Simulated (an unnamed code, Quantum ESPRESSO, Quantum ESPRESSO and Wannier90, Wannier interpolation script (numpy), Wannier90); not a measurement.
**free-standing triangular Cr monolayer, spacing 3.072 A: anomalous Hall and Nernst conductivities from Wannier functions**

Aim: the intrinsic anomalous Hall and Nernst conductivities of free-standing triangular Cr monolayer, spacing 3.072 A, and how far they are converged.

Method: PBEsol, plane waves, spinors with spin–orbit coupling; Wannier interpolation, in Quantum ESPRESSO and Wannier90.

Report form: the programs' logs are mostly left out.

## (1) Starting point

The cell holds 1 atom: 1 Cr. Cell: a = 3.072 Å, b = 3.072 Å, c = 14.000 Å, α = 90.0°, β = 90.0°, γ = 120.0°. model lattice. Vacuum lies along c.

 

## (2) Self-consistent run

Anomalous and spin Hall currents need spin–orbit coupling here, so the states are spinors from the start. The run fixes the density and the energy scale for the windows of the Wannier step. With the coupling on, the direction of the moments lowers the symmetry and decides which components may be finite.

Starting order: parallel moments, majority spin along (0.00, 0.00, 1.00).

scf.in

```
&control
  calculation = 'scf', prefix = 'w', outdir = './tmp', pseudo_dir = './pseudo'
/
&system
  ibrav = 0, nat = 1, ntyp = 1
  ecutwfc = 80
  occupations = 'smearing', smearing = 'fd', degauss = 0.003675
  nbnd = 29
  noncolin = .true., lspinorb = .true.
  starting_magnetization(1) = 0.268, angle1(1) = 0.0000, angle2(1) = 0.0000
/
&electrons
  conv_thr = 1e-09, mixing_beta = 0.4, mixing_mode = 'plain', electron_maxstep = 100
/
CELL_PARAMETERS angstrom
 3.07200000 0.00000000 0.00000000
 -1.53600000 2.66043000 0.00000000
 0.00000000 0.00000000 14.00000000
ATOMIC_SPECIES
 Cr 1.0 Cr.upf
ATOMIC_POSITIONS crystal
 Cr 0.00000000 0.00000000 0.50000000
K_POINTS automatic
 8 8 1 0 0 0
```

The run is started by

```sh
> OMP_NUM_THREADS=1 mpirun -n 2 pw.x -nk 2 -in scf.in > scf.out
```

It took 43 s on 2 MPI ranks of Arm Neoverse V2, shared host.

Read from the output:

| Property | Result |
| --- | --- |
| Fermi energy | -1.515 eV |
| magnetization | 0, 0, 4.85 μB |
| absolute magnetization | 4.85 μB |

Spin moment in the sphere by atom:

| atom | x (μB) | y (μB) | z (μB) | size |
| --- | --- | --- | --- | --- |
| Cr1 | 0.00 | 0.00 | 4.26 | 4.26 |

The run ends ferromagnetic, in the typed pattern.

## (3) Reference path

A path that lies mostly off the mesh serves as the test of the interpolation.

bands.in

```
&control
  calculation = 'bands', prefix = 'w', outdir = './tmp', pseudo_dir = './pseudo', verbosity = 'low'
/
&system
  ibrav = 0, nat = 1, ntyp = 1
  ecutwfc = 80
  occupations = 'smearing', smearing = 'fd', degauss = 0.003675
  nbnd = 29
  noncolin = .true., lspinorb = .true.
  starting_magnetization(1) = 0.268, angle1(1) = 0.0000, angle2(1) = 0.0000
/
&electrons
  conv_thr = 1e-09, mixing_beta = 0.4, mixing_mode = 'plain', electron_maxstep = 100, diago_full_acc = .true.
/
CELL_PARAMETERS angstrom
 3.07200000 0.00000000 0.00000000
 -1.53600000 2.66043000 0.00000000
 0.00000000 0.00000000 14.00000000
ATOMIC_SPECIES
 Cr 1.0 Cr.upf
ATOMIC_POSITIONS crystal
 Cr 0.00000000 0.00000000 0.50000000
K_POINTS crystal_b
4
 0.00000000 0.00000000 0.00000000 10
 0.50000000 -0.00000000 0.00000000 10
 0.33333334 0.33333333 0.00000000 10
 0.00000000 0.00000000 0.00000000 10
```

The run is started by

```sh
> OMP_NUM_THREADS=1 mpirun -n 2 pw.x -nk 2 -in bands.in > bands.out
```

It took 94 s on 2 MPI ranks.

## (4) States on the Wannier mesh

This interface needs every point of a uniform mesh, without symmetry, and many empty states for the outer window.

nscf.in

```
&control
  calculation = 'nscf', prefix = 'w', outdir = './tmp', pseudo_dir = './pseudo', verbosity = 'low'
/
&system
  ibrav = 0, nat = 1, ntyp = 1
  ecutwfc = 80
  occupations = 'smearing', smearing = 'fd', degauss = 0.003675
  nbnd = 89
  noncolin = .true., lspinorb = .true.
  starting_magnetization(1) = 0.268, angle1(1) = 0.0000, angle2(1) = 0.0000
  nosym = .true., noinv = .true.
/
&electrons
  conv_thr = 1e-09, mixing_beta = 0.4, mixing_mode = 'plain', electron_maxstep = 100, diago_full_acc = .true.
/
CELL_PARAMETERS angstrom
 3.07200000 0.00000000 0.00000000
 -1.53600000 2.66043000 0.00000000
 0.00000000 0.00000000 14.00000000
ATOMIC_SPECIES
 Cr 1.0 Cr.upf
ATOMIC_POSITIONS crystal
 Cr 0.00000000 0.00000000 0.50000000
K_POINTS crystal
25
 0.0000000000 0.0000000000 0.0000000000 0.04000000
 0.0000000000 0.2000000000 0.0000000000 0.04000000
 0.0000000000 0.4000000000 0.0000000000 0.04000000
 ... (the rest of the uniform mesh)
```

The run is started by

```sh
> OMP_NUM_THREADS=1 mpirun -n 2 pw.x -nk 2 -in nscf.in > nscf.out
```

Wall time 5.5 min (2 MPI ranks).

## (5) The interface to Wannier90

Overlaps between neighbouring points give spreads and the position operator; the spin matrices serve the spin current.

pw2wan.in

```
&inputpp
  outdir = './tmp', prefix = 'w', seedname = 'w'
  write_mmn = .true., write_amn = .true., write_spn = .true., spn_formatted = .true.
/
```

The run is started by

```sh
> OMP_NUM_THREADS=1 mpirun -n 2 pw2wannier90.x -in pw2wan.in > pw2wannier90.out
```

The job ended after 51 s (2 MPI ranks).

## (6) Wannier90

The subspace is chosen for smoothness across the zone with the frozen states kept; with no localisation steps the functions are the projections of the trial orbitals on that subspace.

w.win

```
num_wann = 18
num_bands = 81
exclude_bands = 1-8
dis_win_max = 24.64
dis_froz_max = 1.48
dis_num_iter = 100
dis_conv_tol = 1e-7
dis_mix_ratio = 0.8
num_iter = 0
conv_tol = 1e-6
conv_window = 4
num_print_cycles = 50
guiding_centres = true
spinors = true
spn_formatted = true
write_u_matrices = true
begin projections
f=0.000000,0.000000,0.500000:s;p;d
end projections
begin unit_cell_cart
ang
 3.07200000 0.00000000 0.00000000
 -1.53600000 2.66043000 0.00000000
 0.00000000 0.00000000 14.00000000
end unit_cell_cart
begin atoms_frac
Cr 0.00000000 0.00000000 0.50000000
end atoms_frac
mp_grid = 5 5 1
begin kpoints
 0.0000000000 0.0000000000 0.0000000000
 0.0000000000 0.2000000000 0.0000000000
 0.0000000000 0.4000000000 0.0000000000
 ... (the rest of the uniform mesh)
end kpoints
```

The run is started by

```sh
> OMP_NUM_THREADS=1 mpirun -n 2 wannier90.x w > wannier90.out
```

This step gave:

| Item | Value |
| --- | --- |
| gauge-invariant spread | 17.09 Å² |
| diagonal spread | 2.57e-5 Å² |
| off-diagonal spread | 12.11 Å² |
| total spread | 29.20 Å² |

## (7) Check of the interpolation

Before any sum the model is held against the path.

w.win

```
(the same file with)
geninterp = true
```

The run is started by

```sh
> OMP_NUM_THREADS=1 postw90.x w > geninterp.out
```

Wannier model against the run's bands. Electronic bands along the path, in eV, zero at the Fermi level; # counts the bands kept:

| point | #3 | #4 | #5 | #6 | #7 | #8 | #9 | #10 |
| --- | --- | --- | --- | --- | --- | --- | --- | --- |
| Γ | -1.29 | -1.18 | -1.11 | -0.29 | -0.25 | 0.15 | 1.45 | 2.02 |
| halfway | -1.47 | -1.28 | -0.96 | -0.55 | -0.38 | 1.82 | 1.92 | 2.62 |
| M | -0.62 | -0.51 | 0.14 | 0.38 | 0.73 | 1.75 | 2.37 | 3.28 |
| halfway | -0.84 | -0.75 | -0.59 | 0.79 | 1.84 | 1.99 | 2.00 | 3.29 |
| K | -1.22 | -1.19 | -0.56 | 1.37 | 1.38 | 2.53 | 2.56 | 3.44 |
| halfway | -1.34 | -1.13 | -0.89 | -0.49 | -0.23 | 1.79 | 1.85 | 2.77 |
| Γ | -1.29 | -1.18 | -1.11 | -0.29 | -0.25 | 0.15 | 1.45 | 2.02 |

The same for DFT:

| point | #3 | #4 | #5 | #6 | #7 | #8 | #9 | #10 |
| --- | --- | --- | --- | --- | --- | --- | --- | --- |
| Γ | -1.29 | -1.18 | -1.11 | -0.29 | -0.25 | 0.15 | 1.45 | 2.02 |
| M | -0.61 | -0.50 | 0.14 | 0.40 | 0.56 | 1.80 | 2.18 | 3.26 |
| K | -1.21 | -1.18 | -0.56 | 1.41 | 1.42 | 2.51 | 2.53 | 3.42 |
| Γ | -1.29 | -1.18 | -1.11 | -0.29 | -0.25 | 0.15 | 1.45 | 2.02 |

Numbers from this step:

| Quantity | Value |
| --- | --- |
| miss along the path near the Fermi energy, r.m.s. | 0.0446 eV |
| miss along the path near the Fermi energy, largest | 0.2494 eV |

## (8) Hall conductivity by postw90

postw90 sums the same curvature point by point at zero temperature, here on a coarse mesh as a check of size and sign.

w.win

```
(the same file with)
berry = true
berry_task = ahc
berry_kmesh = 60 60 1
fermi_energy_min = -2.5152
fermi_energy_max = -0.5152
fermi_energy_step = 0.1
```

The run is started by

```sh
> OMP_NUM_THREADS=1 mpirun -n 2 postw90.x w > ahc.out
```

T = 0 K, mesh [60, 60, 1]. Table of anomalous Hall conductivity, xy by shift of the Fermi energy, zero at the Fermi energy typed for the model:

| shift of the Fermi energy (eV) | anomalous Hall conductivity, xy (e²/h) |
| --- | --- |
| -1.000 | 0.259 |
| -0.900 | 0.107 |
| -0.800 | 0.04 |
| -0.700 | 1.91 |
| -0.600 | -0.376 |
| -0.500 | -0.249 |
| -0.400 | -0.271 |
| -0.300 | -0.811 |
| -0.200 | -0.099 |
| -0.100 | -0.26 |
| 0.000 | -0.255 |
| 0.100 | -0.316 |
| 0.200 | -0.251 |
| 0.300 | -0.184 |
| 0.400 | -0.106 |
| 0.500 | -0.076 |
| 0.600 | -0.061 |
| 0.700 | -0.044 |
| 0.800 | -0.031 |
| 0.900 | -0.029 |
| 1.000 | -0.03 |

The scan is centred on the Fermi energy typed for the model. At zero temperature and on this coarse mesh it is a rough check: at zero shift it gives -0.255 against -1.260 from the script's dense sum, whose Fermi energy is moved by +65 meV.

## (9) Sums over the zone

The Berry curvature peaks sharply where spin–orbit coupling splits states near the Fermi energy, so the sum is repeated on finer meshes, and a temperature smooths the occupation step.

A script takes Wannier90's subspace and gauge as they are, with no iterations of its own, and reads the exact spin matrices. Pairs of states closer than 0.02 eV are damped in the spin and orbital sums (the key broadening serves the optics alone). Meshes are rounded to multiples of the Wannier mesh, and the results are averaged over the point group, which imposes its zeros and equalities. The key l_leaves_out drops the listed p shells from the orbital operator. The cell holds 14.0 Å along the normal, vacuum included. Logs give S/cm of that cell; tables and results give the sheet's conductance, and components with a current or field along the normal have no meaning. The axis is that of the majority spin, which the programs print as a positive magnetization.

berry.in

```
seed = w
model = wannier90
reduce_mesh = true
fermi_energy = -1.51523
temperature = 300
threads = 2
electrons = 6
moments = 0.000 0.000 4.257
meshes = 60 60 1  130 130 1  195 195 1
outer_window = -6.49 24.64
frozen_window = -6.49 1.48
l_leaves_out = 2  # p shells of the metals
broadening = 0.1
plane = -0.5 -0.5 -0.0  1 0 0  0 1 0
plane_points = 61
node_window = 0.2
node_mesh = 14
```

The run is started by

```sh
> python berry.py berry.in
```

The job ended after 4.2 s (2 threads; peak memory 0.15 GiB; 6.6 s of CPU time).

Counting electrons on the dense mesh moves the Fermi energy by +65 meV from the typed one; the mesh and smearing of the self-consistent run and the miss of the model all enter. All sums of the script use the moved value.

The model follows the run's bands within 1.5 eV of the Fermi energy to 45 meV r.m.s. and 249 meV at worst, inside the 50 and 400 meV that were set as limits.

On the meshes from coarse to fine the Hall conductance at 300 K reads -0.639, -1.476 and -1.260 e²/h. The last step changes it by about 17 %, so the sum is not converged.

On the meshes from coarse to fine the spin Hall component z:xy at 300 K reads 0.312, 0.639 and 0.566 (hbar/e) e²/h. The last step changes it by about 13 %, so the sum is not converged.

T = 300 K, mesh [195, 195, 1]. Anomalous Hall conductivity, xy against shift of the Fermi energy, zero at the neutral filling:

| shift of the Fermi energy (eV) | anomalous Hall conductivity, xy (e²/h) |
| --- | --- |
| -1.50 | 0.047 |
| -1.35 | 0.516 |
| -1.20 | 1.1 |
| -1.05 | 0.243 |
| -0.95 | 0.102 |
| -0.80 | 0.089 |
| -0.65 | -0.547 |
| -0.50 | -0.323 |
| -0.35 | -0.554 |
| -0.20 | -0.192 |
| -0.05 | -0.864 |
| 0.00 | -1.26 |
| 0.05 | -0.984 |
| 0.20 | -0.218 |
| 0.35 | -0.109 |
| 0.50 | -0.068 |
| 0.65 | -0.043 |
| 0.80 | -0.031 |
| 0.95 | -0.033 |
| 1.05 | -0.042 |
| 1.20 | -0.206 |
| 1.35 | -0.008 |
| 1.50 | -0.024 |

T = 300 K, mesh [195, 195, 1]. Table of spin Hall conductivity, z:xy by shift of the Fermi energy, zero at the neutral filling:

| shift of the Fermi energy (eV) | spin Hall conductivity, z:xy ((hbar/e) e²/h) |
| --- | --- |
| -1.50 | -0.029 |
| -1.35 | -0.243 |
| -1.20 | -0.522 |
| -1.05 | -0.119 |
| -0.95 | -0.05 |
| -0.80 | -0.029 |
| -0.65 | 0.073 |
| -0.50 | 0.096 |
| -0.35 | 0.255 |
| -0.20 | 0.093 |
| -0.05 | 0.395 |
| 0.00 | 0.566 |
| 0.05 | 0.452 |
| 0.20 | 0.106 |
| 0.35 | 0.051 |
| 0.50 | 0.03 |
| 0.65 | 0.016 |
| 0.80 | 0.007 |
| 0.95 | 0.001 |
| 1.05 | -0.005 |
| 1.20 | -0.066 |
| 1.35 | -0.004 |
| 1.50 | 0.001 |

The orbital current is built from atom-centred L of d and f shells and p of p-block atoms; its size, and at times its sign, hang on that choice and on the model.

T = 300 K, mesh [195, 195, 1]. The orbital Hall conductivity, z:xy by shift of the Fermi energy, zero at the neutral filling:

| shift of the Fermi energy (eV) | orbital Hall conductivity, z:xy ((hbar/e) e²/h) |
| --- | --- |
| -1.50 | 1.38 |
| -1.40 | 1.70 |
| -1.35 | 1.84 |
| -1.25 | 2.05 |
| -1.20 | 2.09 |
| -1.10 | 2.09 |
| -1.00 | 2.08 |
| -0.95 | 2.08 |
| -0.85 | 2.14 |
| -0.75 | 2.08 |
| -0.70 | 1.77 |
| -0.60 | 2.03 |
| -0.55 | 2.15 |
| -0.45 | 2.10 |
| -0.35 | 1.55 |
| -0.30 | 1.18 |
| -0.20 | 1.08 |
| -0.10 | 1.11 |
| -0.05 | 1.07 |
| 0.00 | 0.884 |
| 0.05 | 0.649 |
| 0.10 | 0.619 |
| 0.20 | 0.813 |
| 0.30 | 1.05 |
| 0.35 | 1.18 |
| 0.45 | 1.39 |
| 0.55 | 1.55 |
| 0.60 | 1.64 |
| 0.70 | 1.80 |
| 0.75 | 1.88 |
| 0.85 | 2.02 |
| 0.95 | 2.18 |
| 1.00 | 2.27 |
| 1.10 | 2.49 |
| 1.20 | 2.78 |
| 1.25 | 2.67 |
| 1.35 | 2.26 |
| 1.40 | 2.23 |
| 1.50 | 2.08 |

Sign(Ω) log10(1 + |Ω|/Å²), Ω along z of the filled states over k along [1.0, 0.0, 0.0] and k along [0.0, 1.0, 0.0].

Values, 12 rows by 16 columns, each cell a mean:
```
 0.29  0.63  0.07  0.01  0.01  0.02  0.09  0.55  0.41  0.06  0.02  0.01  0.01  0.01  0.04  0.12
 0.13  0.22  0.04  0.01  0.00  0.00  0.02  0.05  0.26  0.08  0.02  0.01  0.01  0.01  0.01  0.03
 0.02  0.03  0.01  0.01  0.01  0.01  0.01  0.01  0.01  0.03  0.01  0.01  0.01  0.00  0.01  0.01
 0.01  0.00  0.00  0.01  0.02  0.02  0.02  0.02  0.01  0.01  0.00  0.01  0.01  0.01  0.01  0.01
 0.04  0.02  0.00  0.01  0.02  0.04  0.05  0.04  0.04  0.02  0.01  0.00  0.02  0.04  0.03  0.03
 0.31  0.34  0.01  0.01  0.02  0.04  0.01 -0.25 -0.12  0.04  0.03  0.01  0.01  0.07  0.51  0.17
 0.17  0.51  0.07  0.01  0.01  0.03  0.04 -0.12 -0.25  0.01  0.04  0.02  0.01  0.01  0.34  0.31
 0.03  0.03  0.04  0.02  0.00  0.01  0.02  0.04  0.04  0.05  0.04  0.02  0.01  0.00  0.02  0.04
 0.01  0.01  0.01  0.01  0.01  0.00  0.01  0.01  0.02  0.02  0.02  0.02  0.01  0.00  0.00  0.01
 0.01  0.01  0.00  0.01  0.01  0.01  0.03  0.01  0.01  0.01  0.01  0.01  0.01  0.01  0.03  0.02
 0.03  0.01  0.01  0.01  0.01  0.02  0.08  0.26  0.05  0.02  0.00  0.00  0.01  0.04  0.22  0.13
 0.12  0.04  0.01  0.01  0.01  0.02  0.06  0.41  0.55  0.09  0.02  0.01  0.01  0.07  0.63  0.29
```
Columns: k along [1.0, 0.0, 0.0] from -0.5 to 0.5; rows upwards: k along [0.0, 1.0, 0.0] from -0.5 to 0.5.

## (10) Spin Hall conductivity by postw90

postw90 gives one component by its own formula, as a check of size and sign.

w.win

```
(the same file with)
berry = true
berry_task = shc
shc_method = qiao
berry_kmesh = 60 60 1
shc_alpha = 1
shc_beta = 2
shc_gamma = 3
kubo_adpt_smr = false
kubo_smr_fixed_en_width = 0.05
fermi_energy_min = -2.5152
fermi_energy_max = -0.5152
fermi_energy_step = 0.1
```

The run is started by

```sh
> OMP_NUM_THREADS=1 mpirun -n 2 postw90.x w > shc.out
```

T = 0 K, mesh [60, 60, 1]. Table of spin Hall conductivity, z:xy by shift of the Fermi energy, zero at the Fermi energy typed for the model:

| shift of the Fermi energy (eV) | spin Hall conductivity, z:xy ((hbar/e) e²/h) |
| --- | --- |
| -1.000 | -0.124 |
| -0.900 | -0.05 |
| -0.800 | -0.018 |
| -0.700 | -0.087 |
| -0.600 | 0.1 |
| -0.500 | 0.042 |
| -0.400 | 0.115 |
| -0.300 | 0.296 |
| -0.200 | 0.049 |
| -0.100 | 0.126 |
| 0.000 | 0.124 |
| 0.100 | 0.154 |
| 0.200 | 0.122 |
| 0.300 | 0.087 |
| 0.400 | 0.048 |
| 0.500 | 0.032 |
| 0.600 | 0.023 |
| 0.700 | 0.013 |
| 0.800 | 0.005 |
| 0.900 | 0.002 |
| 1.000 | -0.002 |

The scan is centred on the Fermi energy typed for the model. At zero temperature and on this coarse mesh it is a rough check: at zero shift it gives 0.124 against 0.566 from the script's dense sum, whose Fermi energy is moved by +65 meV.

## (11) Outcome

- state: ferromagnetic
- anomalous Hall conductivity at 300 K, σ_xy: -1.26 e²/h
- anomalous Nernst conductivity at 300 K: 0.34 nA/K, in doubt
- spin Hall conductivity z:xy (spin:current,field) at 300 K: 0.566 (hbar/e) e²/h
- Wannier functions: 18, miss along the path 45 meV r.m.s. near the Fermi energy

What this shows: At 300 K the intrinsic Hall conductivity of the sheet is -1.26 e²/h (in doubt, see below). The spin Hall conductivity z:xy is 0.566 (hbar/e) e²/h. In doubt: the Hall value (not converged in the mesh), the Nernst value (not converged in the mesh) and the spin Hall value (not converged in the mesh). A shift of the Fermi energy by ±0.1 eV moves the largest component between -1.26 and -0.457 e²/h, so doping, disorder or another functional can change it much. The curvature is concentrated in small spots (up to 23460 Å² on the map), which is why the sums need dense meshes. In the results only the spin Hall component with the spin along the moments is given; where spin–orbit splittings are small, it also hangs on the damping of close pairs (0.02 eV here). Only the intrinsic part is computed; wherever there are carriers, scattering adds side-jump and skew parts of either sign. The typed magnetic state was kept; it was not shown to be the lowest, and a real sample may order otherwise. The atoms were not relaxed.

[Logs and program files are shortened in this print: banners, set-up blocks, solver, clock and traceback lines can be left out without a mark of their own.]

[Logs are printed without paths, hosts, clocks, repeated set-up lines and the standing remarks that a program may print on its own settings, such as how far it seeks lower states.]

[Hosts, paths, dates, database ids (printed as entryN), source tags and the programs' standing remarks are cut or masked in the printed files.]

[Where a cell is said to come from a database of computed structures, the database is the Materials Project.]

[Lattice constants of own cells that a recipe calls measured were typed without a cited source.]

[This study's Quantum ESPRESSO runs used version 7.5.]
